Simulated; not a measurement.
# Phonons of CaNiSn in the AlB2 type

The plan: relax CaNiSn in the AlB2 type, check its phonons, and, if the lattice is stable, compute its Eliashberg function and ρ(T).

Calculated with an electronic-structure code; DFT PBE, scalar-relativistic, plane waves, PAW; PAW set soft_1.

The structure was built from a prototype and need not be the compound's stable phase.

**1. Set-up**

Symmetry: P-6m2, No. 187, hexagonal system. Conventional cell: a = 4.472 Å, b = 4.472 Å, c = 4.696 Å, α = 90.00°, β = 90.00°, γ = 120.00°. Ca has 6 Sn at 3.49 Å and 6 Ni at 3.49 Å nearest. Nearest to Sn lie 3 Ni at 2.58 Å and 6 Ca at 3.49 Å. Ni has 3 Sn at 2.58 Å and 6 Ca at 3.49 Å nearest. Farther neighbours are not listed.

**2. Relaxing cell and atoms**

The structure is brought to rest under this functional.

Contents of input.yaml:

```yaml
crystal:
  lattice:
    - [4.47225, 0.0, 0.0]
    - [-2.23612, 3.87308, 0.0]
    - [0.0, 0.0, 4.69586]
  atoms:
    - { symbol: Ca, position: [0.0, 0.0, 0.0] }
    - { symbol: Sn, position: [0.33333333, 0.66666667, 0.5] }
    - { symbol: Ni, position: [0.66666667, 0.33333333, 0.5] }
kpoints:
  mp_grid: { grid: [9, 9, 6] }
hamiltonian:
  xc: pbe
  pseudopotentials: { kind: paw, paw: { folder: soft_1 } }
scf:
  occupations: { method: gaussian, width: 0.1 }
output:
  forces: true
  stress: true
  eigenvalues: true
relax:
  adjacent_minimum: "off"
  f_tol: 0.005
  max_steps: 80
  cell: { stress_tol: 0.05 }
```

Started as:

```sh
$ dft run input.yaml --threads 4 --pin off --max-ram 12288MiB --backend cpu --events-out ev --progress --plain --runs-dir out
```

Numbers of over 12 decimals in the logs are rounded to 6 here.

What it wrote:

```text
Engine: dft, x86_64-unknown-linux-gnu
Pseudopotentials: kind: paw
Pseudopotential: Ca, paw, valence charge 10, recommended cutoff 420 eV (normal), soft_1/Ca.paw
Pseudopotential: Sn, paw, valence charge 14, recommended cutoff 420 eV (normal), soft_1/Sn.paw
Pseudopotential: Ni, paw, valence charge 18, recommended cutoff 420 eV (normal), soft_1/Ni.paw
Functional definition: PBE
  parameter kappa = 0.804
  parameter beta = 0.066725
  exchange = pbe_x(kappa = kappa, mu = beta*pi^2/3)
  correlation = pbe_c(beta = beta)
Crystal: 3 atoms, lattice volume = 81.339 Å³
Basis set: ecut = 420 eV, 1593 PW (Γ), exchange–correlation on 60×60×64 points (8 copies of the dense FFT grid, shifted against one another)
Bands: 26, of which v1, the nominal top of the filled ones, is band 21 counted from 1 (20 counted from 0)
Symmetry: 12 space group operations
Space group: P-6m2 (ITA 187), of the structure as read, at distance tolerance 4.3e-5 Å
k-points: 48 of 486 (time reversal used)
Non-local potential: Ca, projectors of the file, l = 0: 3, l = 1: 2, l = 2: 2
Non-local potential: Sn, projectors of the file, l = 0: 2, l = 1: 2, l = 2: 2, l = 3: 1
Non-local potential: Ni, projectors of the file, l = 0: 3, l = 1: 2, l = 2: 3, l = 3: 1
PAW form: soft (Blöchl's): semilocal exchange-correlation on the pseudo side does not see the compensation charge
PAW one-centre angular grid: Ca, 110 points (default); XC on 64 Gauss nodes
PAW one-centre angular grid: Sn, 590 points (default); XC on 64 Gauss nodes
PAW one-centre angular grid: Ni, 590 points (default); XC on 64 Gauss nodes
Initial density: superposition of atomic densities (chi_scale 0.1, normalization cell, long waves kept (reshape's long-wave potential 0.00 eV rms))
Initial wavefunctions: pseudopotential atomic-orbital guess
Functional: x = pbe(κ = 0.804, μ = 0.219515), c = pbe(β = 0.066725)
SCF iter   1: F=—  HF=-13682.946887 eV  |F-HF|=—  |Δ(HF+E_count)|=         —  Δρ=9.16e-2  dr2=6.95e0  ethr=3.10e-3  ⟨swp⟩=7.6  Hψ=6491  notcnv=0
preconditioner: auto → Kerker (q_TF=auto, 2.444 Å⁻¹)  [metal: Δε(μ)=0.083 eV  Ē_g=10.750 eV  σ=0.100 eV  W_gap=0.43  n_scr=20 (ndim 8)  ℏωp=21.0 eV  f_vac=0.000  D(μ)=1.09/eV (n_scr^D=2)]
SCF iter   2: F=—  HF=-13682.077291 eV  |F-HF|=—  |Δ(HF+E_count)|=   8.70e-1  Δρ=2.15e-2  dr2=6.93e-1  ethr=3.10e-3  ⟨swp⟩=3.8  Hψ=2930  notcnv=0  defer=29
SCF iter   3: F=—  HF=-13681.862999 eV  |F-HF|=—  |Δ(HF+E_count)|=   2.14e-1  Δρ=1.19e-2  dr2=2.21e-1  ethr=1.65e-3  ⟨swp⟩=3.4  Hψ=2654  notcnv=0  defer=27
SCF iter   4: F=—  HF=-13681.814224 eV  |F-HF|=—  |Δ(HF+E_count)|=   4.88e-2  Δρ=6.83e-3  dr2=2.87e-2  ethr=5.25e-4  ⟨swp⟩=2.5  Hψ=1841  notcnv=0  defer=27
SCF iter   5: F=—  HF=-13681.813069 eV  |F-HF|=—  |Δ(HF+E_count)|=   1.16e-3  Δρ=1.61e-3  dr2=2.77e-3  ethr=6.84e-5  ⟨swp⟩=1.2  Hψ=1641  notcnv=0  defer=25
SCF iter   6: F=—  HF=-13681.812959 eV  |F-HF|=—  |Δ(HF+E_count)|=   1.10e-4  Δρ=1.26e-3  dr2=1.53e-3  ethr=6.59e-6  ⟨swp⟩=2.8  Hψ=1799  notcnv=0  defer=25
SCF iter   7: F=—  HF=-13681.812934 eV  |F-HF|=—  |Δ(HF+E_count)|=   2.55e-5  Δρ=5.43e-4  dr2=2.82e-4  ethr=3.64e-6  ⟨swp⟩=1.1  Hψ=1228  notcnv=0  defer=25
SCF iter   8: F=—  HF=-13681.812921 eV  |F-HF|=—  |Δ(HF+E_count)|=   1.22e-5  Δρ=2.40e-4  dr2=5.19e-5  ethr=6.72e-7  ⟨swp⟩=2.1  Hψ=1684  notcnv=0  defer=25
SCF iter   9: F=—  HF=-13681.812871 eV  |F-HF|=—  |Δ(HF+E_count)|=   5.02e-5  Δρ=3.45e-5  dr2=1.85e-6  ethr=1.24e-7  ⟨swp⟩=2.0  Hψ=1359  notcnv=0  defer=25
SCF iter  10: F=—  HF=-13681.812871 eV  |F-HF|=—  |Δ(HF+E_count)|=   1.70e-7  Δρ=1.44e-5  dr2=2.79e-7  ethr=4.40e-9  ⟨swp⟩=2.0  Hψ=1556  notcnv=0  defer=25
SCF iter  11: F=-13681.812871 eV  HF=-13681.812871 eV  |F-HF|=6.05e-9  |Δ(HF+E_count)|=   4.15e-8  Δρ=4.36e-6  dr2=1.92e-8  ethr=2.38e-10  ⟨swp⟩=8.9  Hψ=6093  notcnv=0
SCF 1 converged in 11 iterations: F = -13681.812871 eV  dr2 = 1.92e-8
  greatest PAW one-centre occupation: 1.001 electrons in one spin orbital (limit 2), on the Ni atom at site 2 (counted from 0), in its partial waves of l = 1
relax step   1: F+E_penalty+E_count = -13681.81287094 eV  Δ(F+E_penalty+E_count) = +0.000e0 eV  max|allowed force component| = 2.313e-17 eV/Å  Δτ_max = 0.0000 Å  P = -5.463 GPa  Ω = 81.339 Å³  (11 SCF iters, dr2 threshold 1.00e-7 eV, accepted)
Crystal: 3 atoms, lattice volume = 72.991 Å³
Basis set: ecut = 420 eV, 1461 PW (Γ), exchange–correlation on 60×60×64 points (8 copies of the dense FFT grid, shifted against one another)
Initial density: handed on by an earlier stage of this run
Initial wavefunctions: those handed on with the density
iter 1 solved again at ethr=6.78e-5 eV; its pass at ethr=3.10e-3 eV (dr2=2.85e-2 eV) is discarded
SCF iter   1: F=—  HF=-13682.012550 eV  |F-HF|=—  |Δ(HF+E_count)|=         —  Δρ=5.09e-3  dr2=2.93e-2  ethr=6.78e-5  ⟨swp⟩=1.4  Hψ=7687  notcnv=0
preconditioner: auto → Kerker (q_TF=auto, 2.488 Å⁻¹)  [metal: Δε(μ)=0.057 eV  Ē_g=14.450 eV  σ=0.100 eV  W_gap=0.29  n_scr=20 (ndim 8)  ℏωp=24.6 eV  f_vac=0.000  D(μ)=1.95/eV (n_scr^D=20)]
SCF iter   2: F=—  HF=-13682.006225 eV  |F-HF|=—  |Δ(HF+E_count)|=   6.32e-3  Δρ=2.62e-3  dr2=1.12e-2  ethr=6.78e-5  ⟨swp⟩=2.1  Hψ=1528  notcnv=0
SCF iter   3: F=—  HF=-13682.002852 eV  |F-HF|=—  |Δ(HF+E_count)|=   3.37e-3  Δρ=9.40e-4  dr2=1.43e-3  ethr=2.67e-5  ⟨swp⟩=2.0  Hψ=1582  notcnv=0
SCF iter   4: F=—  HF=-13682.002406 eV  |F-HF|=—  |Δ(HF+E_count)|=   4.47e-4  Δρ=3.74e-4  dr2=1.07e-4  ethr=3.40e-6  ⟨swp⟩=2.1  Hψ=1712  notcnv=0
SCF iter   5: F=—  HF=-13682.002396 eV  |F-HF|=—  |Δ(HF+E_count)|=   9.90e-6  Δρ=1.43e-4  dr2=1.99e-5  ethr=2.54e-7  ⟨swp⟩=2.0  Hψ=1485  notcnv=0
SCF iter   6: F=—  HF=-13682.002396 eV  |F-HF|=—  |Δ(HF+E_count)|=   1.18e-7  Δρ=4.40e-5  dr2=2.19e-6  ethr=4.74e-8  ⟨swp⟩=2.0  Hψ=1648  notcnv=0
SCF iter   7: F=—  HF=-13682.002395 eV  |F-HF|=—  |Δ(HF+E_count)|=   7.52e-7  Δρ=1.95e-5  dr2=4.49e-7  ethr=5.22e-9  ⟨swp⟩=2.0  Hψ=1934  notcnv=0
SCF iter   8: F=-13682.002395 eV  HF=-13682.002395 eV  |F-HF|=6.07e-8  |Δ(HF+E_count)|=   5.37e-8  Δρ=7.55e-6  dr2=7.30e-8  ethr=7.14e-10  ⟨swp⟩=6.0  Hψ=5415  notcnv=0
SCF 2 converged in 8 iterations: F = -13682.002395 eV  dr2 = 7.30e-8
relax step   2: F+E_penalty+E_count = -13682.00239515 eV  Δ(F+E_penalty+E_count) = -1.895e-1 eV  max|allowed force component| = 7.401e-17 eV/Å  Δτ_max = 0.0000 Å  P = -1.074 GPa  Ω = 72.991 Å³  energy of the carried Pulay correction = +8.491e-4 eV  (8 SCF iters, dr2 threshold 3.00e-7 eV, accepted)
Crystal: 3 atoms, lattice volume = 69.343 Å³
Basis set: ecut = 420 eV, 1329 PW (Γ), exchange–correlation on 60×60×64 points (8 copies of the dense FFT grid, shifted against one another)
[...]
SCF iter   3: F=—  HF=-13682.046117 eV  |F-HF|=—  |Δ(HF+E_count)|=   1.19e-3  Δρ=7.13e-4  dr2=4.55e-4  ethr=1.11e-5  ⟨swp⟩=2.2  Hψ=1841  notcnv=0
SCF iter   4: F=—  HF=-13682.046049 eV  |F-HF|=—  |Δ(HF+E_count)|=   6.80e-5  Δρ=1.65e-4  dr2=4.00e-5  ethr=1.08e-6  ⟨swp⟩=2.3  Hψ=1878  notcnv=0
SCF iter   5: F=—  HF=-13682.046007 eV  |F-HF|=—  |Δ(HF+E_count)|=   4.20e-5  Δρ=7.32e-5  dr2=6.41e-6  ethr=9.51e-8  ⟨swp⟩=2.1  Hψ=1823  notcnv=0
SCF iter   6: F=—  HF=-13682.046007 eV  |F-HF|=—  |Δ(HF+E_count)|=   2.60e-7  Δρ=3.40e-5  dr2=1.20e-6  ethr=1.53e-8  ⟨swp⟩=2.4  Hψ=2136  notcnv=0
SCF iter   7: F=-13682.046006 eV  HF=-13682.046007 eV  |F-HF|=1.42e-7  |Δ(HF+E_count)|=   1.04e-7  Δρ=2.08e-5  dr2=2.69e-7  ethr=7.14e-10  ⟨swp⟩=7.8  Hψ=6752  notcnv=0
SCF 3 converged in 7 iterations: F = -13682.046006 eV  dr2 = 2.69e-7
relax step   3: F+E_penalty+E_count = -13682.04600649 eV  Δ(F+E_penalty+E_count) = -4.361e-2 eV  max|allowed force component| = 7.498e-17 eV/Å  Δτ_max = 0.0000 Å  P = +0.805 GPa  Ω = 69.343 Å³  energy of the carried Pulay correction = +1.220e-3 eV  (7 SCF iters, dr2 threshold 3.00e-7 eV, accepted)
[...]
relax step   4: F+E_penalty+E_count = -13682.07359597 eV  Δ(F+E_penalty+E_count) = -2.759e-2 eV  max|allowed force component| = 3.547e-17 eV/Å  Δτ_max = 0.0000 Å  P = +0.925 GPa  Ω = 67.450 Å³  energy of the carried Pulay correction = +1.392e-3 eV  (8 SCF iters, dr2 threshold 3.00e-7 eV, accepted)
[...]
relax step   5: F+E_penalty+E_count = -13682.08728750 eV  Δ(F+E_penalty+E_count) = -1.369e-2 eV  max|allowed force component| = 7.401e-17 eV/Å  Δτ_max = 0.0000 Å  P = +0.339 GPa  Ω = 66.595 Å³  energy of the carried Pulay correction = +1.454e-3 eV  (7 SCF iters, dr2 threshold 3.00e-7 eV, accepted)
[...]
relax step   6: F+E_penalty+E_count = -13682.08754360 eV  Δ(F+E_penalty+E_count) = -2.561e-4 eV  max|allowed force component| = 7.401e-17 eV/Å  Δτ_max = 0.0000 Å  P = -0.013 GPa  Ω = 67.082 Å³  energy of the carried Pulay correction = +1.399e-3 eV  (6 SCF iters, dr2 threshold 3.00e-7 eV, accepted)
[...]
relax step   7: F+E_penalty+E_count = -13682.08762777 eV  Δ(F+E_penalty+E_count) = -8.418e-5 eV  max|allowed force component| = 1.049e-16 eV/Å  Δτ_max = 0.0000 Å  P = -0.010 GPa  Ω = 66.990 Å³  energy of the carried Pulay correction = +1.408e-3 eV  (6 SCF iters, dr2 threshold 2.81e-8 eV, accepted)
Basis set: ecut = 420 eV, 1315 PW (Γ), exchange–correlation on 60×60×54 points (8 copies of the dense FFT grid, shifted against one another)
Initial wavefunctions: pseudopotential atomic-orbital guess (no wavefunctions were taken with the density)
iter 1 solved again at ethr=9.29e-6 eV; its pass at ethr=3.10e-3 eV (dr2=3.90e-3 eV) is discarded
SCF iter   1: F=—  HF=-13682.086311 eV  |F-HF|=—  |Δ(HF+E_count)|=         —  Δρ=2.42e-4  dr2=1.24e-5  ethr=9.29e-6  ⟨swp⟩=2.0  Hψ=8194  notcnv=0
eigensolver tolerance schedule: the retry pair's looser diagonalisation over-reported the residual by 313.57 of it (diagonalisation noise at 16.33 of the residual, at the tolerance the schedule requests for it); recorded, not acted on — ethr = c·dr2/N_el stays at c = 1.0e-1
preconditioner: auto → Kerker (q_TF=auto, 2.524 Å⁻¹)  [metal: Δε(μ)=0.017 eV  Ē_g=14.668 eV  σ=0.100 eV  W_gap=0.09  n_scr=20 (ndim 8)  ℏωp=25.7 eV  f_vac=0.000  D(μ)=2.60/eV (n_scr^D=20)]
SCF iter   2: F=—  HF=-13682.086330 eV  |F-HF|=—  |Δ(HF+E_count)|=   1.95e-5  Δρ=2.23e-4  dr2=1.71e-5  ethr=2.95e-8  ⟨swp⟩=2.4  Hψ=2287  notcnv=0
SCF iter   3: F=—  HF=-13682.086331 eV  |F-HF|=—  |Δ(HF+E_count)|=   1.15e-6  Δρ=7.55e-5  dr2=2.14e-6  ethr=2.95e-8  ⟨swp⟩=2.0  Hψ=1431  notcnv=0
SCF iter   4: F=—  HF=-13682.086327 eV  |F-HF|=—  |Δ(HF+E_count)|=   4.64e-6  Δρ=1.26e-5  dr2=7.10e-8  ethr=5.10e-9  ⟨swp⟩=2.0  Hψ=1440  notcnv=0
SCF iter   5: F=—  HF=-13682.086327 eV  |F-HF|=—  |Δ(HF+E_count)|=   4.62e-8  Δρ=7.43e-6  dr2=3.53e-8  ethr=1.69e-10  ⟨swp⟩=2.0  Hψ=2252  notcnv=0
SCF iter   6: F=—  HF=-13682.086327 eV  |F-HF|=—  |Δ(HF+E_count)|=   1.36e-9  Δρ=7.31e-7  dr2=2.94e-10  ethr=8.41e-11  ⟨swp⟩=1.0  Hψ=1248  notcnv=0
SCF iter   7: F=—  HF=-13682.086327 eV  |F-HF|=—  |Δ(HF+E_count)|=  4.18e-11  Δρ=2.05e-7  dr2=3.27e-11  ethr=1.00e-12  ⟨swp⟩=2.0  Hψ=1513  notcnv=0
SCF iter   8: F=-13682.086327 eV  HF=-13682.086327 eV  |F-HF|=0.00e0  |Δ(HF+E_count)|=  9.09e-12  Δρ=7.82e-8  dr2=6.87e-12  ethr=1.00e-12  ⟨swp⟩=5.8  Hψ=5064  notcnv=0
SCF 8 converged in 8 iterations: F = -13682.086327 eV  dr2 = 6.87e-12
relax step   8: F+E_penalty+E_count = -13682.08632676 eV  Δ(F+E_penalty+E_count) = +1.301e-3 eV  max|allowed force component| = 1.033e-16 eV/Å  Δτ_max = 0.0000 Å  P = -0.012 GPa  Ω = 66.990 Å³  stress off target by 1.44e-2 GPa  SCF on the basis re-selected at this cell (its energy is not comparable with the rows above)  (8 SCF iters)
basis re-selected at this cell: Δ(F+E_penalty+E_count) = +1.301e-3 eV, ΔP = -0.002 GPa vs the last step (what re-selecting the basis moved, of the pressure what is left beyond the Pulay correction that the steps carried, after the strain that the cell walked since its last selection, with what the two solves' SCF thresholds leave and, on support functions, any second-order correction that the steps lacked; it is no measure of the basis error at this ecutwfc). The dense FFT grid was sized anew with the basis: this SCF ran on 30×30×27 points, the steps before it on 30×30×32, so part of this shift can come from that change (see relax.cell in the input reference). [rest of the remark cut]
SCF converged after 8 iterations
Free energy (F): -13682.086327 eV
Harris-Foulkes:  -13682.086327 eV  (|F-HF|=0.00e0)
Internal energy: -13682.073342 eV  (E = F + TS)
E sigma→0 (E₀):  -13682.079834 eV
Entropy (-TS):   -0.012985 eV (-4.328 meV/atom)
Fermi energy:    10.177550 eV
--- Per-component energies (eV) ---
  E_band       = -609.154310
  E_kinetic    = 764.497258
  E_local      = -5824.798522  (includes V_loc(G=0)·N_el)
  E_nonlocal   = 119.903457
  E_hartree    = 2859.870327
  E_xc         = -366.143262
  E_vxc        = -384.059107  (∫ρ·V_xc dr)
  E_paw        = -6896.691621  (= ΣΔE_a)
  E_vpaw       = -1004.439323  (= ΣTr[D̂ρ^β])
  E_aug_tail   = 0.001227  (compensation charges beyond the density's cutoff)
  E_ewald      = -4338.712206
  E_smearing   = -0.012985  (= −TS)
  E_closure    = 0.000000  (closes the sum)
  Σ components = -13682.086327   (vs F -13682.086327, Δ=0.00e0)
--- Forces (eV/Å), atoms counted from 1 ---
  atom   1  Ca     0.00000000     0.00000000     0.00000000
  atom   2  Sn     0.00000000     0.00000000     0.00000000
  atom   3  Ni    -0.00000000    -0.00000000    -0.00000000
  max |Σ_I F_I| component: 1.34e-16 eV/Å
--- Stress (GPa, compression-positive) ---
       -0.014351      -0.000000       0.000000
       -0.000000      -0.014351       0.000000
        0.000000       0.000000      -0.008173
  P = ⅓ Tr σ = -0.0123 GPa (-0.123 kbar)
--- Band table (eV; the first three rows and the last of 48) ---
  k-point 0: bands = [... 17 lower, 9.2312, 9.2312, 10.8984, 10.8984, 11.8743, 11.9490, 13.1367, 14.5461, ... 1 higher]
  k-point 1: bands = [... 17 lower, 9.1686, 9.1686, 10.3441, 11.1656, 11.1656, 12.5526, 13.6207, 13.6207, ... 1 higher]
  k-point 2: bands = [... 17 lower, 9.0463, 9.0463, 9.6462, 11.9137, 11.9137, 12.9819, 12.9819, 13.5136, ... 1 higher]
  k-point 47: bands = [... 17 lower, 8.8825, 8.9604, 9.1577, 9.6676, 9.8963, 10.7593, 13.8652, 14.9005, ... 1 higher]
--- Relaxed structure (7 steps of the walk, 7 accepted, 1 SCFs on fresh bases) ---
  F+E_penalty+E_count = -13682.08632676 eV   max|allowed force component| = 1.033e-16 eV/Å   (the final SCF, on the basis selected at the relaxed cell)
  cell:  # Å, volume = 66.9900 Å³
    - [4.485244, -2.895139569649098e-6, 0.0]
    - [-2.242620, 3.884337, 0.0]
    - [0.0, 0.0, 3.845098]
  atoms:
    - { symbol: Ca, position: [0, 0, 0.0] }
    - { symbol: Sn, position: [0.333333, 0.666667, 0.500000] }
    - { symbol: Ni, position: [0.666667, 0.333333, 0.500000] }
```

Run time: 32 s. Hardware: 4 threads of Intel Xeon Platinum 8488C (Sapphire Rapids), shared host; peak memory 0.55 GiB.

This run has no spin polarisation, although Ni can carry a moment.

The steps of the relaxation:

```csv
step,energy less that of the first step (eV),largest force component (eV/Å),pressure (GPa),volume (Å³)
1,0.0000,0.0000,-5.46,81.34
2,-0.1895,0.0000,-1.07,72.99
3,-0.2331,0.0000,0.80,69.34
4,-0.2607,0.0000,0.92,67.45
5,-0.2744,0.0000,0.34,66.59
6,-0.2747,0.0000,-0.01,67.08
7,-0.2748,0.0000,-0.01,66.99
8*,-0.2735,0.0000,-0.01,66.99
```

Relaxation steps marked * repeat the geometry before them on a plane-wave basis chosen anew for their cell, so energy and pressure can jump there.

The run keeps the 12 symmetry operations that it works with, so distortions that break them were not tested.

```csv
cell as run,before,after,change
a (Å),4.472,4.485,+0.3 %
b (Å),4.472,4.485,+0.3 %
c (Å),4.696,3.845,-18.1 %
volume (Å³/atom),27.11,22.33,-17.6 %
```

The relaxed structure:

```xyz
3
Lattice="4.4852 0.0000 0.0000 -2.2426 3.8843 0.0000 0.0000 0.0000 3.8451" Properties=species:S:1:pos:R:3 pbc="T T T"
Ca    0.0000    0.0000    0.0000
Sn    0.0000    2.5896    1.9225
Ni    2.2426    1.2948    1.9225
```

Numbers from this step:

```
pressure          : -0.01229 GPa
volume per atom   : 22.33 Å³/atom
metallic on mesh  : yes
gap on the k-mesh : 0 eV
```

The largest force is now zero by symmetry and the largest stress component 0.014 GPa.

**3. Relaxation**

The cell moved far, so the relaxation is started again from the new cell to confirm it.

input.yaml, the sections that differ from step 2:

```yaml
crystal:
  lattice:
    - [4.4852440887, -2.8951e-06, 0.0]
    - [-2.2426195371, 3.8843367706, 0.0]
    - [0.0, 0.0, 3.8450976342]
  atoms:
    - { symbol: Ca, position: [0.0, 0.0, 0.0] }
    - { symbol: Sn, position: [0.3333333333, 0.6666666667, 0.5] }
    - { symbol: Ni, position: [0.6666666667, 0.3333333333, 0.5] }
kpoints:
  mp_grid: { grid: [9, 9, 8] }
# hamiltonian, scf, output, relax: as in step 2
```

What it wrote:

```text
[the first part of the log is left out]
  E_vxc        = -384.035795  (∫ρ·V_xc dr)
  E_paw        = -6896.587096  (= ΣΔE_a)
  E_vpaw       = -1004.265638  (= ΣTr[D̂ρ^β])
  E_aug_tail   = 0.001241  (compensation charges beyond the density's cutoff)
  E_ewald      = -4320.437088
  E_smearing   = -0.010147  (= −TS)
  E_closure    = -0.000000  (closes the sum)
  Σ components = -13682.090131   (vs F -13682.090131, Δ=0.00e0)
[...]
--- Stress (GPa, compression-positive) ---
        0.001533      -0.000000       0.000000
       -0.000000       0.001533       0.000000
        0.000000       0.000000      -0.001531
  P = ⅓ Tr σ = 0.0005 GPa (0.005 kbar)
--- Band table (eV; the first three rows and the last of 60) ---
[...]
--- Relaxed structure (5 steps of the walk, 4 accepted, 1 SCFs on fresh bases) ---
[...]
cell:  # Å, volume = 67.4070 Å³
    - [4.468796, -2.8844946324633745e-6, 0.0]
    - [-2.234395, 3.870092, 0.0]
    - [0.0, 0.0, 3.897564]
  atoms:
    - { symbol: Ca, position: [0, 0, 0.0] }
    - { symbol: Sn, position: [0.333333, 0.666667, 0.5] }
    - { symbol: Ni, position: [0.666667, 0.333333, 0.5] }
```

Wall time 23 s (4 threads); peak memory 0.53 GiB.

The steps of the relaxation:

```csv
step,energy less that of the first step (eV),largest force component (eV/Å),pressure (GPa),volume (Å³)
1,0.0000,0.0000,0.02,66.99
2,-0.0009,0.0000,0.00,67.18
3,-0.0013,0.0000,0.04,67.38
4,-0.0013,0.0000,-0.07,67.48
5,-0.0013,0.0000,0.00,67.41
6,-0.0013,0.0000,0.00,67.41
```

The log counts 1 steps on a newly chosen plane-wave basis, not all of them marked here; energy and pressure can jump at such steps. Relaxation step 4 was tried and not accepted.

```csv
"conventional cell, symmetrised",before,after,change
a (Å),4.485,4.469,-0.4 %
b (Å),4.485,4.469,-0.4 %
c (Å),3.845,3.898,+1.4 %
volume (Å³/atom),22.33,22.47,+0.6 %
```

Final coordinates:

```cif
data_structure
_symmetry_space_group_name_H-M 'P 1'
_symmetry_Int_Tables_number 1
_cell_length_a 4.4688
_cell_length_b 4.4688
_cell_length_c 3.8976
_cell_angle_alpha 90.000
_cell_angle_beta 90.000
_cell_angle_gamma 120.000
_cell_volume 67.41
loop_
_atom_site_label
_atom_site_type_symbol
_atom_site_fract_x
_atom_site_fract_y
_atom_site_fract_z
_atom_site_occupancy
Ca1 Ca 0.00000 0.00000 0.00000 1
Sn2 Sn 0.33333 0.66667 0.50000 1
Ni3 Ni 0.66667 0.33333 0.50000 1
```

This step gave:

```
pressure        : 5.12e-4 GPa
volume per atom : 22.47 Å³/atom
```

The largest force is now zero by symmetry and the largest stress component 0.0015 GPa.

(Part 1 of 3 ends here.)

[Logs are printed without paths, hosts, clocks, repeated set-up lines and the standing remarks that a program may print on its own settings, such as how far it seeks lower states.]

[Hosts, paths, dates, database ids (printed as entryN), source tags and the programs' standing remarks are cut or masked in the printed files.]
